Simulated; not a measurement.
**Stack of 1T-HgBr2 under 1T-TiS2, shifted by two thirds of the diagonal in a perpendicular field**

Aim: how the stack of 1T-HgBr2 under 1T-TiS2, shifted by two thirds of the diagonal screens a field along its normal, and what the field does to its bands. A positive field points along +c.

Program: an electronic-structure code. Level of theory: plane-wave DFT, LDA, built-in PAW, in the first sound run; inputs show where later runs differ. Results are calculated unless marked as measured.

Most raw output is cut from this account.

## 1. The structure

The cell holds 6 atoms: 2 Br, 1 Hg, 2 S and 1 Ti. Cell: a = 3.427 Å, b = 3.427 Å, c = 49.358 Å, α = 90.0°, β = 90.0°, γ = 120.0°. Regions: layer 1: 1T-HgBr2, 3 atoms (2 Br and 1 Hg); layer 2: 1T-TiS2, 3 atoms (2 S and 1 Ti). Vacuum lies along c.

## 2. Relaxation

The starting cell is a guess, so the in-plane lattice and the atoms are relaxed first, with the slab cut off from its images along the normal.

File input.yaml:

```yaml
crystal:
  lattice:
    - [3.426932, 0.0, 0.0]
    - [-1.713466, 2.967810169, 0.0]
    - [0.0, 0.0, 49.3582172828]
  atoms:
    - { symbol: Br, position: [0.6666666667, 0.3333333333, 0.4072270253] }
    - { symbol: Hg, position: [0.0, 0.0, 0.4370532078] }
    - { symbol: Br, position: [0.3333333333, 0.6666666667, 0.4668793903] }
    - { symbol: S, position: [0.3333333333, 0.6666666667, 0.5296855484] }
    - { symbol: Ti, position: [0.6666666667, 0.3333333333, 0.5612292616] }
    - { symbol: S, position: [0.0, 0.0, 0.5927729747] }
  periodic: [true, true, false]
kpoints:
  mp_grid: { grid: [12, 12, 1] }
hamiltonian:
  xc: lda
scf:
  occupations: { method: fermi_dirac, width: 0.05 }
  convergence: { dr2_threshold: 1.0e-09 }
relax:
  f_tol: 0.004
  max_steps: 90
  cell: {}
output:
  write_potential: true
  write_density: true
  volumetric_format: npy
```

The run is started by

```bash
dft run input.yaml --threads 4 --pin off --max-ram 6144MiB --backend cpu --events-out ev --progress --plain --runs-dir out
```

It took 77 s on 4 threads of Arm Neoverse V2, shared host; peak memory 0.99 GiB.

The steps of the relaxation:

| step | energy less that of the first step (eV) | largest force component (eV/Å) | volume (Å³) |
| --- | --- | --- | --- |
| 1 | 0.0000 | 4.8034 | 502.00 |
| 2 | -1.6810 | 1.8976 | 511.44 |
| 3 | -2.2031 | 0.6956 | 524.56 |
| 4 | -2.2957 | 0.0762 | 545.71 |
| 5 | -2.2980 | 0.0218 | 542.69 |
| 6 | -2.2981 | 0.0067 | 541.99 |
| 7 | -2.2981 | 0.0110 | 541.92 |
| 8 | -2.2981 | 0.0013 | 541.90 |
| 9* | -2.3005 | 0.0014 | 541.90 |

Relaxation steps marked * repeat the geometry before them on a plane-wave basis chosen anew for their cell, so energy and pressure can jump there. Relaxation step 7 was tried and not accepted.

Forces are held to the 6 operations that the run works with; a distortion that breaks them can't arise in this run.

| cell as run | before | after | change |
| --- | --- | --- | --- |
| a (Å) | 3.427 | 3.561 | +3.9 % |
| b (Å) | 3.427 | 3.561 | +3.9 % |

The atoms that moved most (Å, along periodic axes as changes of fractional coordinates times the final cell, across vacuum about the mean position):

| atom | dx | dy | dz | length |
| --- | --- | --- | --- | --- |
| Br1 | 0.000 | 0.000 | -0.498 | 0.498 |
| S4 | 0.000 | 0.000 | 0.413 | 0.413 |
| Br3 | 0.000 | 0.000 | 0.176 | 0.176 |
| Hg2 | 0.000 | 0.000 | -0.165 | 0.165 |
| Ti5 | 0.000 | 0.000 | 0.164 | 0.164 |
| S6 | 0.000 | 0.000 | -0.090 | 0.090 |

Final coordinates:

```xyz
6
Lattice="3.5605 0.0000 0.0000 -1.7803 3.0835 0.0000 0.0000 0.0000 49.3582" Properties=species:S:1:pos:R:3
Br    1.7803    1.0278   19.6021
Hg    0.0000    0.0000   21.4068
Br    0.0000    2.0557   23.2201
S     0.0000    2.0557   26.5576
Ti    1.7803    1.0278   27.8650
S     0.0000    0.0000   29.1687
```

Numbers from this step:

| Property | Result |
| --- | --- |
| energy at zero smearing | -23103.9824 eV |

The lattice constant a goes from 3.427 to 3.561 Å.

## 3. Atoms held, field 0, start network

A sawtooth potential applies the field, turning back in the middle of the vacuum. With the dipole correction the typed value is the field outside the slab. The induced dipole is small, so the SCF threshold is tight.

The cell differs from the one that the last finished run ended in (c 49.358 → 27.567 Å).

File input.yaml:

```yaml
crystal:
  lattice:
    - [3.5605338022, 0.0, 0.0]
    - [-1.7802669011, 3.0835127237, 0.0]
    - [0.0, 0.0, 27.5665932968]
  atoms:
    - { symbol: Br, position: [0.6666666667, 0.3333333333, 0.3264821265] }
    - { symbol: Hg, position: [0.0, 0.0, 0.3919471554] }
    - { symbol: Br, position: [0.3333333333, 0.6666666667, 0.4577273587] }
    - { symbol: S, position: [0.3333333333, 0.6666666667, 0.5787977699] }
    - { symbol: Ti, position: [0.6666666667, 0.3333333333, 0.6262257342] }
    - { symbol: S, position: [0.0, 0.0, 0.6735178735] }
kpoints:
  mp_grid: { grid: [18, 18, 1] }
  band_path:
    path: [[0, 0, 0], [0.5, 0, 0], [0.33333333, 0.33333333, 0], [0, 0, 0]]
    npoints: 16
hamiltonian:
  xc: lda
scf:
  occupations: { method: fermi_dirac, width: 0.05 }
  convergence: { dr2_threshold: 1.0e-10 }
efield:
  axis: 3
  dipole_correction: true
  ramp_position: 0.97
  ramp_width: 0.06
  amplitude: 0
output:
  dos: { projected: true, e_range: [-6, 5] }
  bader: true
  write_potential: true
  write_density: true
  volumetric_format: npy
  elf: true
```

It took 25 s on 4 threads; peak memory 0.88 GiB.

Numbers from this step:

```
energy at zero smearing            : -23103.9829 eV
dipole along the normal            : -0.01175 e·Å
gap along the path                 : 0.4810 eV
smallest direct gap along the path : 0.4810 eV
step between the vacuum levels     : 0.1937 eV
ionisation energy, upper face      : 6.341 eV
electron affinity, upper face      : 5.860 eV
ionisation energy, lower face      : 6.148 eV
gap, the smaller of path and mesh  : 0.4810 eV
```

Running mean over a fixed 2.7 Å (it still follows the layers) of the planar mean; the ramp of the sawtooth is left out. Table of electron's electrostatic potential energy less the Fermi level by z:

z (Å), electron's electrostatic potential energy less the Fermi level (eV) and a bar from the least value:
```
        4       5.93 ##############################
        5       5.93 ##############################
        6       5.90 #############################
        7       5.16 ############################
        8       0.16 ################
        9      -3.39 ########
       10      -7.07 
       11      -5.60 ###
       12      -6.33 ##
       13      -1.95 ############
       14       1.59 ####################
       15       1.11 ###################
       16      -3.48 ########
       17      -6.72 #
       18      -5.69 ###
       19      -1.06 ##############
       20       3.53 ########################
       21       5.95 ##############################
       22       6.12 ##############################
       23       6.13 ##############################
       24       6.13 ##############################
```

The density of states has structure finer than the step of the table below, so its rows give means over 0.25 eV, whole bins alone (the curve runs from -6 to 2.24 eV). Peaks (eV: height): -4.810: 14.4, -2.800: 16.0, -2.720: 11.1, -1.090: 15.3, 1.220: 14.9, 1.420: 13.8, 1.580: 12.4.

Table of density of states by energy, zero at the Fermi level of the run, which the smearing sets inside the gap; means over each step:

| energy (eV) | density of states (states/eV a cell) |
| --- | --- |
| -5.75 | 0 |
| -5.50 | 2.62 |
| -5.25 | 1.35 |
| -5.00 | 2.30 |
| -4.75 | 3.70 |
| -4.50 | 2.38 |
| -4.25 | 3.46 |
| -4.00 | 6.57 |
| -3.75 | 5.01 |
| -3.50 | 1.96 |
| -3.25 | 6.85 |
| -3.00 | 5.15 |
| -2.75 | 8.94 |
| -2.50 | 4.65 |
| -2.25 | 4.96 |
| -2.00 | 4.44 |
| -1.75 | 6.82 |
| -1.50 | 5.40 |
| -1.25 | 4.65 |
| -1.00 | 6.48 |
| -0.75 | 4.12 |
| -0.50 | 3.14 |
| -0.25 | 0.240 |
| 0.00 | 0 |
| 0.25 | 0.437 |
| 0.50 | 4.43 |
| 0.75 | 3.69 |
| 1.00 | 0.943 |
| 1.25 | 7.66 |
| 1.50 | 7.92 |
| 1.75 | 2.47 |
| 2.00 | 1.70 |

Projected DOS per atom over height of the atomic layer and energy from the Fermi level. Layers: Br Hg Br S Ti S from below.

Ten even steps from '_' (0.00 states/eV) to '@' (6.43 states/eV), each cell a mean:
```
__..________
__..____..__
________@@__
________..__
________**__
____________
____________
..__....__..
::__::..__..
::__::______
::__::..__::
..__....__..
..__........
::__::::::::
::__::......
______..__..
..__..--..::
______..__..
__..________
__..________
__::________
____________
```
Columns: height of the atomic layer (Å) from 9 to 18.6 (not evenly spaced); rows upwards: energy from the Fermi level (eV) from -5.96 to 2.23.

The electronic bands at the labelled points (eV, zero at the Fermi level of the run, which the smearing sets inside the gap):

| point | band 26 | band 27 | band 28 | band 29 | band 30 | band 31 | band 32 | band 33 |
| --- | --- | --- | --- | --- | --- | --- | --- | --- |
| Γ | -0.33 | -0.33 | -0.22 | -0.22 | 0.27 | 0.27 | 1.18 | 1.71 |
| halfway | -1.52 | -1.41 | -0.63 | -0.58 | 0.45 | 1.22 | 1.58 | 2.25 |
| M | -1.76 | -1.72 | -1.08 | -0.79 | 0.31 | 1.12 | 1.22 | 1.33 |
| halfway | -2.15 | -1.84 | -1.44 | -1.13 | 0.64 | 1.23 | 1.36 | 1.61 |
| K | -2.33 | -2.10 | -1.54 | -1.32 | 0.65 | 1.43 | 1.44 | 1.74 |
| halfway | -1.98 | -1.31 | -1.18 | -0.63 | 0.71 | 1.24 | 1.53 | 2.32 |
| Γ | -0.33 | -0.33 | -0.22 | -0.22 | 0.27 | 0.27 | 1.18 | 1.71 |

Electrostatic potential energy in the ca plane at fractional y = 0.000, with atoms of Hg and S within 0.2 Å of it. With pseudopotentials it is smooth inside the atoms' cores, unlike the true potential.

Values in eV, 5 rows by 16 columns, each cell a mean:
```
  6   6   6   6   6   6   5   3 -25 -32   0   5   6   5   4   1
  6   6   6   6   6   6   4   1  -2  -4   1   3   5   4   0  -2
  6   6   6   6   6   6   2  -1   2   2  -1   1   5   3  -3  -6
  6   6   6   6   6   6   4   2  -8 -12   1   4   6   4   2  -1
  6   6   6   6   6   6   5   3 -29 -36  -1   5   6   5   4   1
```
Columns run along c (16.0 Å, from fractional 0.07 to 0.65 of the cell; values clipped at the 3rd and 97th percentile), rows up along a (3.6 Å). Atoms in or near the plane, at fractional coordinates: Hg at (0.39, 0.00).

Valence density in the ca plane at fractional y = 0.000, with atoms of Hg and S within 0.2 Å of it. It is the smooth field of the valence electrons, not physical close to the nuclei.

Ten steps, logarithmic in the rise over the least value, from '0' (0 e/Å³) to '9' (15 e/Å³), each cell a mean:
```
00000000000000000000114799842100000000000112
00000000000000000001113577531110000000111112
00000000000000000012222233222221100001122112
00000000000000000122321111112222100011232222
00000000000000000123321111112332100012233222
00000000000000000112221122112222100001222221
00000000000000000011112355421111000000111112
00000000000000000000113688742100000000000112
00000000000000000000124899852100000000000012
```
Columns run along c (16.0 Å, from fractional 0.07 to 0.65 of the cell), rows up along a (3.6 Å). Atoms in or near the plane, at fractional coordinates: Hg at (0.39, 0.00).

ELF in the ca plane at fractional y = 0.000, with atoms of Hg and S within 0.2 Å of it. It is the smooth field of the valence electrons, not physical close to the nuclei.

Values, 5 rows by 16 columns, each cell a mean:
```
0.14 0.34 0.52 0.22 0.12 0.02 0.05 0.14 0.25 0.70 0.72 0.69 0.14 0.00 0.00 0.00
0.64 0.27 0.24 0.40 0.63 0.16 0.34 0.65 0.20 0.46 0.62 0.27 0.03 0.00 0.00 0.00
0.81 0.37 0.12 0.59 0.80 0.23 0.49 0.80 0.23 0.13 0.19 0.04 0.00 0.00 0.00 0.00
0.49 0.26 0.33 0.31 0.49 0.11 0.24 0.51 0.20 0.62 0.76 0.42 0.05 0.00 0.00 0.00
0.09 0.37 0.58 0.23 0.06 0.01 0.02 0.07 0.27 0.62 0.62 0.74 0.16 0.01 0.00 0.00
```
Columns run along c (16.0 Å, from fractional 0.31 to 0.89 of the cell), rows up along a (3.6 Å). Atoms in or near the plane, at fractional coordinates: Hg at (0.39, 0.00), S at (0.67, 0.00).

The gap is 0.48 eV, with the valence edge 6.34 eV and the conduction edge 5.86 eV under the upper vacuum level. Spin-orbit coupling, left out in this run, matters for the bands of elements this heavy.

## 4. Atoms held, field 0.1 V/Å

input.yaml: that of step 3 with these lines changed.

```diff
@@ -25,8 +25,6 @@
   dipole_correction: true
-  ramp_position: 0.97
-  ramp_width: 0.06
-  amplitude: 0
+  ramp_position: 0.9547
+  ramp_width: 0.0852
+  amplitude: 0.1
 output:
-  dos: { projected: true, e_range: [-6, 5] }
-  bader: true
   write_potential: true
@@ -34,2 +32 @@
   volumetric_format: npy
-  elf: true
```

Wall time 18 s (4 threads); peak memory 0.84 GiB; 70 s of CPU time.

The dipole is 0.0525 e·Å, 0.0643 e·Å from its value without field, and the gap 0.488 eV.

## 5. Atoms held, field -0.1 V/Å

input.yaml: that of step 4 with these lines changed.

```diff
@@ -27,3 +27,3 @@
   ramp_width: 0.0852
-  amplitude: 0.1
+  amplitude: -0.1
 output:
```

Elapsed: 18 s, on 4 threads; peak memory 0.84 GiB.

The dipole is -0.0763 e·Å, -0.0645 e·Å from its value without field, and the gap 0.454 eV.

## 6. Atoms held, field 0.2 V/Å

input.yaml: that of step 5 with these lines changed.

```diff
@@ -27,3 +27,3 @@
   ramp_width: 0.0852
-  amplitude: -0.1
+  amplitude: 0.2
 output:
```

The job ended after 18 s (4 threads; peak memory 0.84 GiB; 70 s of CPU time).

The dipole is 0.117 e·Å, 0.128 e·Å from its value without field, and the gap 0.490 eV.

## 7. Atoms held, field -0.2 V/Å

input.yaml: that of step 6 with these lines changed.

```diff
@@ -27,3 +27,3 @@
   ramp_width: 0.0852
-  amplitude: 0.2
+  amplitude: -0.2
 output:
```

Wall time 18 s (4 threads); peak memory 0.84 GiB.

The dipole is -0.141 e·Å, -0.129 e·Å from its value without field, and the gap 0.393 eV.

## 8. Atoms held, field 0.35 V/Å

input.yaml: that of step 7 with these lines changed.

```diff
@@ -25,6 +25,8 @@
   dipole_correction: true
-  ramp_position: 0.9547
-  ramp_width: 0.0852
-  amplitude: -0.2
+  ramp_position: 0.9334
+  ramp_width: 0.1277
+  amplitude: 0.35
 output:
+  dos: { projected: true, e_range: [-6, 5] }
+  bader: true
   write_potential: true
@@ -32 +34,2 @@
   volumetric_format: npy
+  elf: true
```

It took 27 s on 4 threads; peak memory 0.85 GiB.

The dipole is 0.213 e·Å, 0.225 e·Å from its value without field, and the gap 0.492 eV.

## 9. Response, atoms held

This step: plane-wave DFT, LDA, built-in PAW; response to a field along the normal, atoms held.

The dipoles give the slope, and the difference of two potentials shows where the field is screened.

This step gave:

```
equivalent conductor thickness p/(ε₀AE) : 10.61 Å
distance between the outer atoms        : 9.567 Å
```

The dipole of the cell by applied field:

| applied field (V/Å) | dipole of the cell (e·Å) |
| --- | --- |
| -0.200 | -0.141 |
| -0.100 | -0.0763 |
| 0.000 | -0.0118 |
| 0.100 | 0.0525 |
| 0.200 | 0.117 |
| 0.350 | 0.213 |

Local field over the applied field, running mean. From the potentials at -0.1 and 0.1 V/Å; running mean over 2.5 Å. The local field over applied field by z:

| z (Å) | local field over applied field |
| --- | --- |
| 5 | 0.998 |
| 6 | 0.974 |
| 7 | 0.823 |
| 8 | 0.486 |
| 9 | 0.175 |
| 10 | 0.0830 |
| 11 | 0.0788 |
| 12 | 0.0679 |
| 13 | 0.151 |
| 14 | 0.269 |
| 15 | 0.234 |
| 16 | 0.0908 |
| 17 | 0.0275 |
| 18 | 0.0673 |
| 19 | 0.299 |
| 20 | 0.653 |
| 21 | 0.921 |
| 22 | 0.991 |
| 23 | 0.999 |

Electrons, planar mean, per unit field. The induced electron density by z:

| z (Å) | induced electron density (e/Å³ per V/Å) |
| --- | --- |
| 5 | 8.9e-6 |
| 6 | 1.1e-4 |
| 7 | 0.00101 |
| 8 | 0.00376 |
| 9 | 5.0e-4 |
| 10 | -6.6e-4 |
| 11 | 3.6e-4 |
| 12 | 1.4e-4 |
| 13 | -8.9e-4 |
| 14 | -0.00107 |
| 15 | 0.00205 |
| 16 | 7.7e-5 |
| 17 | -1.5e-4 |
| 18 | -3.6e-4 |
| 19 | -0.00220 |
| 20 | -0.00244 |
| 21 | -3.8e-4 |
| 22 | -3.8e-5 |
| 23 | -3.4e-6 |

The smaller of the gaps on the path and on the k-mesh, counted as 0 under 0.03 eV. Gap against applied field:

| applied field (V/Å) | gap (eV) |
| --- | --- |
| -0.200 | 0.393 |
| -0.100 | 0.454 |
| 0.000 | 0.481 |
| 0.100 | 0.488 |
| 0.200 | 0.490 |
| 0.350 | 0.492 |

By hand: between -0.1 and 0.1 V/Å the dipole changes by 0.1288 e·Å, a slope of 0.6439 e·Å²/V. A perfect conductor of thickness t has p = ε₀AEt, so t = 180.95 × 0.6439 / 10.979 = 10.61 Å (e/ε₀ = 180.95 V·Å, A in Å²).

The induced dipole is that of a conductor 10.61 Å thick.

## 10. With spin-orbit coupling, k-mesh 12×12×1

This step: plane-wave DFT, PBE, fully relativistic PAW with spin-orbit coupling.

Heavy atoms split their bands by spin-orbit coupling, so this run uses fully relativistic files and two-component states.

File input.yaml:

```yaml
crystal:
  lattice:
    - [3.5605338022, 0.0, 0.0]
    - [-1.7802669011, 3.0835127237, 0.0]
    - [0.0, 0.0, 27.5665932968]
  atoms:
    - { symbol: Br, position: [0.6666666667, 0.3333333333, 0.3264821265] }
    - { symbol: Hg, position: [0.0, 0.0, 0.3919471554] }
    - { symbol: Br, position: [0.3333333333, 0.6666666667, 0.4577273587] }
    - { symbol: S, position: [0.3333333333, 0.6666666667, 0.5787977699] }
    - { symbol: Ti, position: [0.6666666667, 0.3333333333, 0.6262257342] }
    - { symbol: S, position: [0.0, 0.0, 0.6735178735] }
kpoints:
  mp_grid: { grid: [12, 12, 1] }
  band_path: { path: [[0, 0, 0], [0.12, 0, 0]], npoints: 24 }
hamiltonian:
  xc: pbe
  pseudopotentials: { kind: paw_fr }
magnetization:
  noncollinear: true
  spin_orbit: true
scf:
  occupations: { method: fermi_dirac, width: 0.05 }
  convergence: { dr2_threshold: 1.0e-09 }
efield:
  axis: 3
  dipole_correction: true
  ramp_position: 0.97
  ramp_width: 0.06
  amplitude: 0
output:
  write_potential: true
  write_density: true
  volumetric_format: npy
```

Run time: 66 s. Hardware: 4 threads; peak memory 2.2 GiB; 4.3 min of CPU time.

Numbers from this step:

```
energy at zero smearing            : -23729.2830 eV
dipole along the normal            : -0.01317 e·Å
gap along the path                 : 0.4497 eV
smallest direct gap along the path : 0.4497 eV
step between the vacuum levels     : 0.2171 eV
ionisation energy, upper face      : 6.056 eV
electron affinity, upper face      : 5.607 eV
ionisation energy, lower face      : 5.839 eV
gap, the smaller of path and mesh  : 0.4497 eV
```

Electronic bands along the path, in eV, zero at the Fermi level of the run, which the smearing sets inside the gap:

| point | band 55 | band 56 | band 57 | band 58 | band 59 | band 60 | band 61 | band 62 |
| --- | --- | --- | --- | --- | --- | --- | --- | --- |
| Γ | -0.32 | -0.32 | -0.19 | -0.19 | 0.26 | 0.26 | 0.27 | 0.27 |
| halfway | -0.54 | -0.53 | -0.30 | -0.30 | 0.39 | 0.39 | 0.46 | 0.46 |
| end | -0.68 | -0.67 | -0.45 | -0.45 | 0.49 | 0.49 | 0.77 | 0.77 |

The gap is 0.45 eV, with the valence edge 6.06 eV and the conduction edge 5.61 eV under the upper vacuum level.

## 11. Spin splitting near the zone centre, field 0

This step: plane-wave DFT, PBE, fully relativistic PAW with spin-orbit coupling; spin splitting near the zone centre.

Levels that meet at the zone centre are followed outwards; a split that grows in proportion to k gives the Rashba parameter as ΔE/2k.

This step gave:

```
largest split over 2k that stays linear in k : 0.2781 eV Å
```

[end of part 1 of 2]

[Logs are printed without paths, hosts, clocks, repeated set-up lines and the standing remarks that a program may print on its own settings, such as how far it seeks lower states.]

[Hosts, paths, dates, database ids (printed as entryN), source tags and the programs' standing remarks are cut or masked in the printed files.]

[Maps of the electrostatic potential energy from the program leave out the sawtooth potential of an applied field or a dipole correction, so their vacuum need not be flat; planar profiles and work functions include it.]
